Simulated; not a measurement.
# Tl2Te (model cell, started as antifluorite): phonons and vibrational spectra

How does Tl2Te (model cell, started as antifluorite) vibrate, and is this structure a minimum?

Program: an electronic-structure code. Level of theory: DFT PBEsol, scalar-relativistic, plane waves, PAW. Results are calculated unless marked as measured.

The structure was built from a prototype and need not be the compound's stable phase.

### Step 1. The structure

Symmetry: Fm-3m, No. 225, cubic system. Conventional cell: a = 8.225 Å, b = 8.225 Å, c = 8.225 Å, α = 90.00°, β = 90.00°, γ = 90.00°. Nearest to Te lie 8 Tl at 3.56 Å. Nearest to Tl lie 4 Te at 3.56 Å. Farther neighbours and most contacts between anions are not listed.

### Step 2. Bringing the structure to rest

The cell and atoms are relaxed, since residual forces and stress would shift the frequencies.

The input, input.yaml:

```yaml
crystal:
  lattice:
    - [0.0, 4.11258, 4.11258]
    - [4.11258, 0.0, 4.11258]
    - [4.11258, 4.11258, 0.0]
  atoms:
    - { symbol: Te, position: [0.0, 0.0, 0.0] }
    - { symbol: Tl, position: [0.25, 0.25, 0.25] }
    - { symbol: Tl, position: [0.75, 0.75, 0.75] }
kpoints:
  mp_grid: { grid: [8, 8, 8] }
hamiltonian:
  xc: pbesol
scf:
  occupations: { method: gaussian, width: 0.01 }
output:
  forces: true
  stress: true
  eigenvalues: true
  write_density: true
  write_potential: true
  elf: true
  volumetric_format: npy
relax:
  adjacent_minimum: "off"
  f_tol: 0.005
  max_steps: 80
  cell: { stress_tol: 0.05 }
```

Command:

```
$ dft run input.yaml --threads 4 --pin off --max-ram 7168MiB --backend cpu --events-out ev --progress --plain --runs-dir out
```

Numbers of over 12 decimals in the logs are rounded to 6 here.

Output:

```text
Engine: dft, aarch64-unknown-linux-gnu
Pseudopotentials: kind: paw
Pseudopotential: Te, paw, valence charge 16, recommended cutoff 420 eV (normal), Te.paw
Pseudopotential: Tl, paw, valence charge 13, recommended cutoff 420 eV (normal), Tl.paw
Functional definition: PBEsol
  exchange = pbesol_x
  correlation = pbesol_c
Crystal: 3 atoms, lattice volume = 139.115 Å³
Basis set: ecut = 420 eV, 2733 PW (Γ), exchange–correlation on 80×80×80 points (8 copies of the dense FFT grid, shifted against one another)
Bands: 26, of which v1, the nominal top of the filled ones, is band 21 counted from 1 (20 counted from 0)
Symmetry: 48 space group operations
Space group: Fm-3m (ITA 225), of the structure as read, at distance tolerance 5.2e-5 Å
k-points: 29 of 512
Non-local potential: Te, projectors of the file, l = 0: 2, l = 1: 2, l = 2: 2, l = 3: 2
Non-local potential: Tl, projectors of the file, l = 0: 2, l = 1: 2, l = 2: 2, l = 3: 1
PAW form: soft (Blöchl's): semilocal exchange-correlation on the pseudo side does not see the compensation charge
PAW frozen core: Te, regenerated for the run's functional, and the local potential with it (the file was generated under x = pbe(κ = 0.804, μ = 0.219515), c = pbe(β = 0.066725))
PAW frozen core: Tl, regenerated for the run's functional, and the local potential with it (the file was generated under x = pbe(κ = 0.804, μ = 0.219515), c = pbe(β = 0.066725))
PAW one-centre angular grid: Te, 590 points (default); XC on 64 Gauss nodes
PAW one-centre angular grid: Tl, 590 points (default); XC on 64 Gauss nodes
Initial density: superposition of atomic densities (neutral atoms: chi_scale 0, normalization atom), corrected by the library's trained network
Initial wavefunctions: pseudopotential atomic-orbital guess
Functional: x = pbesol(κ = 0.804, μ = 0.123457), c = pbesol(β = 0.046)
SCF iter   1: F=—  HF=-29493.074488 eV  |F-HF|=—  |Δ(HF+E_count)|=         —  Δρ=1.64e-3  dr2=3.95e-3  ethr=1.77e-3  ⟨swp⟩=7.0  Hψ=3338  notcnv=0
preconditioner: auto → Resta (q_TF=auto, 2.235 Å⁻¹)  ε∞=3.5  [insulator: Δε(μ)=0.252 eV  Ē_g=11.273 eV  σ=0.010 eV  W_gap=1.00  n_scr=26 (ndim 8)  ℏωp=17.8 eV  f_vac=0.143  D(μ)=0.00/eV (n_scr^D=0)  ε∞_Penn≈3.5]
SCF iter   2: F=—  HF=-29493.071398 eV  |F-HF|=—  |Δ(HF+E_count)|=   3.09e-3  Δρ=6.43e-4  dr2=4.42e-4  ethr=9.41e-6  ⟨swp⟩=3.0  Hψ=1655  notcnv=0  defer=29
SCF iter   3: F=—  HF=-29493.071546 eV  |F-HF|=—  |Δ(HF+E_count)|=   1.48e-4  Δρ=1.49e-4  dr2=4.61e-5  ethr=1.05e-6  ⟨swp⟩=2.0  Hψ=1445  notcnv=0  defer=29
SCF iter   4: F=—  HF=-29493.071614 eV  |F-HF|=—  |Δ(HF+E_count)|=   6.81e-5  Δρ=7.03e-5  dr2=1.41e-5  ethr=1.10e-7  ⟨swp⟩=2.0  Hψ=1395  notcnv=0  defer=29
SCF iter   5: F=—  HF=-29493.071660 eV  |F-HF|=—  |Δ(HF+E_count)|=   4.58e-5  Δρ=2.54e-5  dr2=3.38e-6  ethr=3.35e-8  ⟨swp⟩=2.0  Hψ=949  notcnv=0  defer=29
SCF iter   6: F=—  HF=-29493.071673 eV  |F-HF|=—  |Δ(HF+E_count)|=   1.38e-5  Δρ=1.20e-5  dr2=4.64e-7  ethr=8.04e-9  ⟨swp⟩=2.1  Hψ=938  notcnv=0  defer=29
SCF iter   7: F=-29493.071675 eV  HF=-29493.071675 eV  |F-HF|=1.14e-8  |Δ(HF+E_count)|=   2.11e-6  Δρ=2.66e-6  dr2=1.45e-8  ethr=2.38e-10  ⟨swp⟩=14.0  Hψ=5930  notcnv=0
SCF 1 converged in 7 iterations: F = -29493.071675 eV  dr2 = 1.45e-8
  greatest PAW one-centre occupation: 0.998 electrons in one spin orbital (limit 2), on the Te atom at site 0 (counted from 0), in its partial waves of l = 2
relax step   1: F+E_penalty+E_count = -29493.07167548 eV  Δ(F+E_penalty+E_count) = +0.000e0 eV  max|allowed force component| = 2.467e-17 eV/Å  Δτ_max = 0.0000 Å  P = -2.777 GPa  Ω = 139.115 Å³  (7 SCF iters, dr2 threshold 1.00e-7 eV, accepted)
Crystal: 3 atoms, lattice volume = 127.022 Å³
Basis set: ecut = 420 eV, 2445 PW (Γ), exchange–correlation on 80×80×80 points (8 copies of the dense FFT grid, shifted against one another)
Initial density: handed on by an earlier stage of this run
Initial wavefunctions: those handed on with the density
iter 1 solved again at ethr=6.34e-5 eV; its pass at ethr=3.10e-3 eV (dr2=2.66e-2 eV) is discarded
SCF iter   1: F=—  HF=-29493.259088 eV  |F-HF|=—  |Δ(HF+E_count)|=         —  Δρ=2.56e-3  dr2=2.79e-2  ethr=6.34e-5  ⟨swp⟩=2.1  Hψ=4363  notcnv=0
preconditioner: auto → Resta (q_TF=auto, 2.269 Å⁻¹)  ε∞=3.6  [insulator: Δε(μ)=0.161 eV  Ē_g=11.456 eV  σ=0.010 eV  W_gap=1.00  n_scr=26 (ndim 8)  ℏωp=18.6 eV  f_vac=0.131  D(μ)=0.00/eV (n_scr^D=0)  ε∞_Penn≈3.6]
SCF iter   2: F=—  HF=-29493.252021 eV  |F-HF|=—  |Δ(HF+E_count)|=   7.07e-3  Δρ=7.12e-4  dr2=1.65e-3  ethr=6.34e-5  ⟨swp⟩=2.9  Hψ=1077  notcnv=0
SCF iter   3: F=—  HF=-29493.251705 eV  |F-HF|=—  |Δ(HF+E_count)|=   3.16e-4  Δρ=2.56e-4  dr2=1.39e-4  ethr=3.92e-6  ⟨swp⟩=2.1  Hψ=1059  notcnv=0
SCF iter   4: F=—  HF=-29493.251777 eV  |F-HF|=—  |Δ(HF+E_count)|=   7.20e-5  Δρ=8.29e-5  dr2=2.53e-5  ethr=3.30e-7  ⟨swp⟩=2.2  Hψ=1031  notcnv=0
SCF iter   5: F=—  HF=-29493.251815 eV  |F-HF|=—  |Δ(HF+E_count)|=   3.81e-5  Δρ=2.58e-5  dr2=2.10e-6  ethr=6.03e-8  ⟨swp⟩=2.0  Hψ=965  notcnv=0
SCF iter   6: F=-29493.251823 eV  HF=-29493.251823 eV  |F-HF|=3.63e-7  |Δ(HF+E_count)|=   7.37e-6  Δρ=7.51e-6  dr2=1.10e-7  ethr=7.14e-10  ⟨swp⟩=12.3  Hψ=6463  notcnv=0
SCF 2 converged in 6 iterations: F = -29493.251823 eV  dr2 = 1.10e-7
  Residual-converged pass: ⟨swp⟩=1.1  Hψ=872  notcnv=0  max |occ|·‖R‖ = 7.0e-9 eV (tolerance 1.0e-8 eV)  dr2=1.10e-7  dr2_onsite=2.45e-8  max |Δocc| = 1.3e-73
relax step   2: F+E_penalty+E_count = -29493.25182292 eV  Δ(F+E_penalty+E_count) = -1.801e-1 eV  max|allowed force component| = 7.247e-17 eV/Å  Δτ_max = 0.0000 Å  P = -1.859 GPa  Ω = 127.022 Å³  energy of the carried Pulay correction = +1.693e-3 eV  (6 SCF iters, dr2 threshold 3.00e-7 eV, accepted)
Crystal: 3 atoms, lattice volume = 108.819 Å³
Basis set: ecut = 420 eV, 2109 PW (Γ), exchange–correlation on 80×80×80 points (8 copies of the dense FFT grid, shifted against one another)
iter 1 solved again at ethr=1.77e-4 eV; its pass at ethr=3.10e-3 eV (dr2=7.43e-2 eV) is discarded
SCF iter   1: F=—  HF=-29493.353837 eV  |F-HF|=—  |Δ(HF+E_count)|=         —  Δρ=4.83e-3  dr2=7.61e-2  ethr=1.77e-4  ⟨swp⟩=1.8  Hψ=4605  notcnv=0
preconditioner: auto → none  [insulator: Δε(μ)=0.330 eV  Ē_g=11.785 eV  σ=0.010 eV  W_gap=1.00  n_scr=14 (ndim 8)  ℏωp=20.1 eV  f_vac=0.098  D(μ)=0.00/eV (n_scr^D=0)  ε∞_Penn≈3.9]
SCF iter   2: F=—  HF=-29493.335197 eV  |F-HF|=—  |Δ(HF+E_count)|=   1.86e-2  Δρ=1.97e-3  dr2=1.21e-2  ethr=1.77e-4  ⟨swp⟩=3.0  Hψ=1347  notcnv=0
SCF iter   3: F=—  HF=-29493.331319 eV  |F-HF|=—  |Δ(HF+E_count)|=   3.88e-3  Δρ=5.36e-4  dr2=2.45e-4  ethr=2.87e-5  ⟨swp⟩=3.0  Hψ=1250  notcnv=0  defer=10
SCF iter   4: F=—  HF=-29493.331385 eV  |F-HF|=—  |Δ(HF+E_count)|=   6.56e-5  Δρ=1.71e-4  dr2=2.10e-5  ethr=5.82e-7  ⟨swp⟩=2.0  Hψ=1353  notcnv=0  defer=10
SCF iter   5: F=—  HF=-29493.331394 eV  |F-HF|=—  |Δ(HF+E_count)|=   8.75e-6  Δρ=3.31e-5  dr2=9.91e-7  ethr=5.01e-8  ⟨swp⟩=2.4  Hψ=1257  notcnv=0  defer=10
SCF iter   6: F=-29493.331394 eV  HF=-29493.331394 eV  |F-HF|=1.04e-8  |Δ(HF+E_count)|=   6.74e-7  Δρ=4.69e-6  dr2=2.45e-8  ethr=7.14e-10  ⟨swp⟩=12.0  Hψ=5991  notcnv=0
SCF 3 converged in 6 iterations: F = -29493.331394 eV  dr2 = 2.45e-8
relax step   3: F+E_penalty+E_count = -29493.33139445 eV  Δ(F+E_penalty+E_count) = -7.957e-2 eV  max|allowed force component| = 2.190e-16 eV/Å  Δτ_max = 0.0000 Å  P = +0.939 GPa  Ω = 108.819 Å³  energy of the carried Pulay correction = +4.820e-3 eV  (6 SCF iters, dr2 threshold 3.00e-7 eV, accepted)
[...]
relax step   4: F+E_penalty+E_count = -29493.34083878 eV  Δ(F+E_penalty+E_count) = -9.444e-3 eV  max|allowed force component| = 2.005e-16 eV/Å  Δτ_max = 0.0000 Å  P = -0.270 GPa  Ω = 114.315 Å³  energy of the carried Pulay correction = +3.789e-3 eV  (6 SCF iters, dr2 threshold 3.00e-7 eV, accepted)
[...]
relax step   5: F+E_penalty+E_count = -29493.34227038 eV  Δ(F+E_penalty+E_count) = -1.432e-3 eV  max|allowed force component| = 1.696e-16 eV/Å  Δτ_max = 0.0000 Å  P = +0.020 GPa  Ω = 112.846 Å³  energy of the carried Pulay correction = +4.056e-3 eV  (4 SCF iters, dr2 threshold 1.82e-7 eV, accepted)
Initial wavefunctions: pseudopotential atomic-orbital guess (no wavefunctions were taken with the density)
iter 1 solved again at ethr=1.21e-7 eV; its pass at ethr=3.10e-3 eV (dr2=5.06e-5 eV) is discarded
SCF iter   1: F=—  HF=-29493.339541 eV  |F-HF|=—  |Δ(HF+E_count)|=         —  Δρ=2.03e-4  dr2=7.23e-6  ethr=1.21e-7  ⟨swp⟩=4.0  Hψ=5738  notcnv=0
preconditioner: auto → none  [insulator: Δε(μ)=0.111 eV  Ē_g=11.689 eV  σ=0.010 eV  W_gap=1.00  n_scr=14 (ndim 8)  ℏωp=19.8 eV  f_vac=0.105  D(μ)=0.00/eV (n_scr^D=0)  ε∞_Penn≈3.9]
SCF iter   2: F=—  HF=-29493.339548 eV  |F-HF|=—  |Δ(HF+E_count)|=   7.51e-6  Δρ=9.84e-5  dr2=1.55e-6  ethr=1.72e-8  ⟨swp⟩=2.8  Hψ=1521  notcnv=0
SCF iter   3: F=—  HF=-29493.339553 eV  |F-HF|=—  |Δ(HF+E_count)|=   4.77e-6  Δρ=1.72e-5  dr2=8.73e-8  ethr=3.68e-9  ⟨swp⟩=3.0  Hψ=1254  notcnv=0
SCF iter   4: F=—  HF=-29493.339553 eV  |F-HF|=—  |Δ(HF+E_count)|=   6.36e-8  Δρ=2.72e-6  dr2=2.49e-9  ethr=2.08e-10  ⟨swp⟩=2.0  Hψ=1176  notcnv=0
SCF iter   5: F=—  HF=-29493.339553 eV  |F-HF|=—  |Δ(HF+E_count)|=   2.81e-9  Δρ=4.14e-7  dr2=5.73e-10  ethr=5.93e-12  ⟨swp⟩=3.0  Hψ=1218  notcnv=0
SCF iter   6: F=—  HF=-29493.339553 eV  |F-HF|=—  |Δ(HF+E_count)|=  1.71e-10  Δρ=1.66e-7  dr2=3.94e-11  ethr=1.36e-12  ⟨swp⟩=2.1  Hψ=1357  notcnv=0
SCF iter   7: F=-29493.339553 eV  HF=-29493.339553 eV  |F-HF|=1.46e-11  |Δ(HF+E_count)|=  1.46e-11  Δρ=3.29e-8  dr2=1.22e-12  ethr=1.00e-12  ⟨swp⟩=6.0  Hψ=3281  notcnv=0
SCF 6 converged in 7 iterations: F = -29493.339553 eV  dr2 = 1.22e-12
relax step   6: F+E_penalty+E_count = -29493.33955321 eV  Δ(F+E_penalty+E_count) = +2.717e-3 eV  max|allowed force component| = 1.203e-16 eV/Å  Δτ_max = 0.0000 Å  P = -0.003 GPa  Ω = 112.846 Å³  stress off target by 3.11e-3 GPa  SCF on the basis re-selected at this cell (its energy is not comparable with the rows above)  (7 SCF iters)
basis re-selected at this cell: Δ(F+E_penalty+E_count) = +2.717e-3 eV, ΔP = -0.023 GPa vs the last step (what re-selecting the basis moved, of the pressure what is left beyond the Pulay correction that the steps carried, after the strain that the cell walked since its last selection, with what the two solves' SCF thresholds leave and, on support functions, any second-order correction that the steps lacked; it is no m [...]
SCF converged after 7 iterations
Free energy (F): -29493.339553 eV
Harris-Foulkes:  -29493.339553 eV  (|F-HF|=1.46e-11)
Internal energy: -29493.339553 eV  (E = F + TS)
E sigma→0 (E₀):  -29493.339553 eV
Fermi energy:    7.235850 eV
--- Per-component energies (eV) ---
  E_band       = -350.472534
  E_kinetic    = 845.333438
  E_local      = -3672.802488  (includes V_loc(G=0)·N_el)
  E_nonlocal   = 331.065310
  E_hartree    = 1728.619069
  E_xc         = -581.386635
  E_vxc        = -388.682297  (∫ρ·V_xc dr)
  E_paw        = -24616.526006  (= ΣΔE_a)
  E_vpaw       = -922.624473  (= ΣTr[D̂ρ^β])
  E_aug_tail   = -0.000130  (compensation charges beyond the density's cutoff)
  E_ewald      = -3528.093457
  E_core_change = 0.451345  (= ΣΔE_core)
  E_smearing   = -0.000000  (= −TS)
  E_closure    = -0.000000  (closes the sum)
  Σ components = -29493.339553   (vs F -29493.339553, Δ=0.00e0)
--- Forces (eV/Å), atoms counted from 1 ---
  atom   1  Te    -0.00000000     0.00000000    -0.00000000
  atom   2  Tl     0.00000000     0.00000000     0.00000000
  atom   3  Tl    -0.00000000    -0.00000000    -0.00000000
  max |Σ_I F_I| component: 4.63e-17 eV/Å
--- Stress (GPa, compression-positive) ---
       -0.003112      -0.000000      -0.000000
       -0.000000      -0.003112       0.000000
        0.000000       0.000000      -0.003112
  P = ⅓ Tr σ = -0.0031 GPa (-0.031 kbar)
--- Band table (eV; the first three rows and the last of 29) ---
  k-point 0: bands = [... 17 lower, 3.1956, 5.2599, 5.2599, 5.2599, 7.6469, 7.6469, 7.6469, 11.5570, ... 1 higher]
  k-point 1: bands = [... 17 lower, 2.9442, 5.1510, 5.1510, 5.3050, 7.8397, 7.8397, 8.3074, 11.1321, ... 1 higher]
  k-point 2: bands = [... 17 lower, 2.3664, 4.9395, 4.9395, 5.7846, 8.2018, 8.2018, 9.3264, 10.9418, ... 1 higher]
  k-point 28: bands = [... 17 lower, 0.7500, 3.6741, 6.0385, 6.0385, 7.9484, 8.8859, 11.1676, 11.1676, ... 1 higher]
--- Relaxed structure (5 steps of the walk, 5 accepted, 1 SCFs on fresh bases) ---
  F+E_penalty+E_count = -29493.33955321 eV   max|allowed force component| = 1.203e-16 eV/Å   (the final SCF, on the basis selected at the relaxed cell)
  cell:  # Å, volume = 112.8455 Å³
    - [0, 3.835466, 3.835466]
    - [3.835466, 0, 3.835466]
    - [3.835466, 3.835466, 0]
  atoms:
    - { symbol: Te, position: [0, 0, 0] }
    - { symbol: Tl, position: [0.25, 0.25, 0.25] }
    - { symbol: Tl, position: [0.750000, 0.750000, 0.750000] }
```

The job ended after 8.8 s (4 threads of Arm Neoverse V2, shared host; peak memory 0.5 GiB).

The steps of the relaxation:

```tsv
step	energy less that of the first step (eV)	largest force component (eV/Å)	pressure (GPa)	volume (Å³)
1	0.0000	0.0000	-2.78	139.11
2	-0.1801	0.0000	-1.86	127.02
3	-0.2597	0.0000	0.94	108.82
4	-0.2692	0.0000	-0.27	114.32
5	-0.2706	0.0000	0.02	112.85
6*	-0.2679	0.0000	0.00	112.85
```

Relaxation steps marked * repeat the geometry before them on a plane-wave basis chosen anew for their cell, so energy and pressure can jump there.

The run keeps the 48 symmetry operations that it works with, so distortions that break them were not tested.

```tsv
conventional cell, symmetrised	before	after	change
a (Å)	8.225	7.671	-6.7 %
b (Å)	8.225	7.671	-6.7 %
c (Å)	8.225	7.671	-6.7 %
volume (Å³/atom)	46.37	37.62	-18.9 %
```

Final coordinates:

```xyz
3
Lattice="0.0000 3.8355 3.8355 3.8355 0.0000 3.8355 3.8355 3.8355 0.0000" Properties=species:S:1:pos:R:3 pbc="T T T"
Te    0.0000    0.0000    0.0000
Tl    1.9177    1.9177    1.9177
Tl    5.7532    5.7532    5.7532
```

This step gave:

```yaml
pressure: -0.003112 GPa
gap_on_the_k_mesh: 0.1112 eV
volume_per_atom: 37.62 Å³
direct_gap_on_mesh: 0.1112 eV
```

Valence density in the ac plane of a cell with a along [110], b along [-110] and c along [001] of the cube at fractional y = 0.000, with atoms of Te and Tl within 0.2 Å of it. It is the smooth field of the valence electrons, not physical close to the nuclei.

Ten steps, logarithmic in the rise over the least value, from '0' (0 e/Å³) to '9' (15 e/Å³), each cell a mean:
```
974210000012369974210000012369
653211121111246653211121111246
332112344311123332112344311123
111123566421111111123566421111
000125787631000000125787631000
000125787631000000125787631000
000024566421000000024566421000
000012344310000000012344310000
000001121100000000001121100000
000000000000000000000000000000
000000000000000000000000000000
000000111000000000000111000000
000001232210000000001232210000
000013455320000000013455320000
000024677531000000024677531000
000125788631000000125788631000
111124677531111111124677531111
221113455421122221113455421122
432111233211234432111233211234
863211111111357863211111111357
984210000012369984210000012369
```
Columns run along a (10.8 Å), rows up along c (7.7 Å), edges of the conventional cell, whose origin can differ from the input's. Atoms in or near the plane, at fractional coordinates: Te at (0.00, 0.00), Te at (0.50, 0.00), Tl at (0.25, 0.25), Tl at (0.75, 0.25), Tl at (0.25, 0.75), Tl at (0.75, 0.75).

Electrostatic potential energy in the ac plane of a cell with a along [110], b along [-110] and c along [001] of the cube at fractional y = 0.000, with atoms of Te and Tl within 0.2 Å of it. With pseudopotentials it is smooth inside the atoms' cores, unlike the true potential.

Ten even steps from '0' (-39 eV) to '9' (11 eV), each cell a mean:
```
995899999999679995899999999679
766899888999757766899888999757
678998645789976678998645789976
999985100379999999985100379999
999983000169999999983000169999
999983000069999999983000069999
999985100379999999985100379999
999998645789999999998645789999
999999888999999999999888999999
999999999999999999999999999999
999999999999999999999999999999
999999999999999999999999999999
999999877899999999999877899999
999997312589999999997312589999
999984000179999999984000179999
999982000068999999982000068999
999984000169999999984000169999
889997312589988889997312589988
557998877899865557998877899865
975899999999769975899999999769
995799999998679995799999998679
```
Columns run along a (10.8 Å; values clipped at the 3rd and 97th percentile), rows up along c (7.7 Å), edges of the conventional cell, whose origin can differ from the input's. Atoms in or near the plane, at fractional coordinates: Te at (0.00, 0.00), Te at (0.50, 0.00), Tl at (0.25, 0.25), Tl at (0.75, 0.25), Tl at (0.25, 0.75), Tl at (0.75, 0.75).

ELF in the ac plane of a cell with a along [110], b along [-110] and c along [001] of the cube at fractional y = 0.000, with atoms of Te and Tl within 0.2 Å of it. It is the smooth field of the valence electrons, not physical close to the nuclei.

Ten even steps from '_' (0.01) to '@' (0.63), each cell a mean:
```
__--##@@**::::::::::==%%%%++..__--##@@**::::::::::==%%%%++..
==**%%%%==--======----##@@##++==**%%%%==--======----##@@##++
%%@@@@**--==++****++--==%%@@%%%%@@@@**--==++****++--==%%@@%%
@@@@**--==++++--==++==--++%%@@@@@@**--==++++--==++==--++%%@@
**++----++++::__..==++==::==****++----++++::__..==++==::==**
::....--++**::____==**==::..::::....--++**::____==**==::..::
____..--++**++--==****==::________..--++**++--==****==::____
______::==**********++--..__________::==**********++--..____
______..::====++====--..____________..::====++====--..______
__________..::::::....__________________..::::::....________
____________........______________________........__________
________..::--------::..______________..::--------::..______
______..--++++++++++==::..__________..--++++++++++==::..____
____..--++****++++****==..________..--++****++++****==..____
......--++**--..::++**==::..........--++**--..::++**==::....
==--::--++++..____==**==::::--==--::--++++..____==**==::::--
%%##==--==++--....++++----**%%%%##==--==++--....++++----**%%
@@@@%%==--++++++++++==--**@@@@@@@@%%==--++++++++++==--**@@@@
##%%@@##==--++++++==--++@@%%####%%@@##==--++++++==--++@@%%##
::==%%@@++--------::==%%@@**--::==%%@@++--------::==%%@@**--
..::##@@##--......::++@@%%==__..::##@@##--......::++@@%%==__
```
Columns run along a (10.8 Å), rows up along c (7.7 Å), edges of the conventional cell, whose origin can differ from the input's. Atoms in or near the plane, at fractional coordinates: Te at (0.00, 0.00), Te at (0.50, 0.00), Tl at (0.25, 0.25), Tl at (0.75, 0.25), Tl at (0.25, 0.75), Tl at (0.75, 0.75).

In this step the volume went from 46.37 to 37.62 Å³/atom.

### Step 3. Relaxation

The relaxation is repeated from its end on the same settings, as a check that it has come to rest.

Changes to input.yaml since step 2:

```diff
@@ -2,5 +2,5 @@
   lattice:
-    - [0.0, 4.11258, 4.11258]
-    - [4.11258, 0.0, 4.11258]
-    - [4.11258, 4.11258, 0.0]
+    - [0.0, 3.8354657154, 3.8354657154]
+    - [3.8354657154, 0.0, 3.8354657154]
+    - [3.8354657154, 3.8354657154, 0.0]
   atoms:
```

Output:

```text
[...]
Crystal: 3 atoms, lattice volume = 112.846 Å³
Basis set: ecut = 420 eV, 2229 PW (Γ), exchange–correlation on 80×80×80 points (8 copies of the dense FFT grid, shifted against one another)
Bands: 26, of which v1, the nominal top of the filled ones, is band 21 counted from 1 (20 counted from 0)
Symmetry: 48 space group operations
[...]
k-points: 29 of 512
[...]
--- Relaxed structure (1 steps of the walk, 1 accepted, 1 SCFs on fresh bases) ---
[...]
cell:  # Å, volume = 112.8455 Å³
    - [0.0, 3.8354657154, 3.8354657154]
    - [3.8354657154, 0.0, 3.8354657154]
    - [3.8354657154, 3.8354657154, 0.0]
  atoms:
    - { symbol: Te, position: [0.0, 0.0, 0.0] }
    - { symbol: Tl, position: [0.250000, 0.250000, 0.250000] }
    - { symbol: Tl, position: [0.75, 0.75, 0.75] }
[key lines of the parts left out:]
SCF converged after 4 iterations
Free energy (F): -29493.339553 eV
Fermi energy:    7.235852 eV
P = ⅓ Tr σ = -0.0031 GPa (-0.031 kbar)
```

Elapsed: 2.7 s, on 4 threads; peak memory 0.46 GiB.

Little changed from the start: no atom moved by 0.005 Å and no cell edge by 0.1 %.

This step gave:

```yaml
pressure: -0.003110 GPa
```

In this step the volume went from 37.62 to 37.62 Å³/atom.

[end of part 1 of 2]

[Logs are printed without paths, hosts, clocks, repeated set-up lines and the standing remarks that a program may print on its own settings, such as how far it seeks lower states.]

[Hosts, paths, dates, database ids (printed as entryN), source tags and the programs' standing remarks are cut or masked in the printed files.]
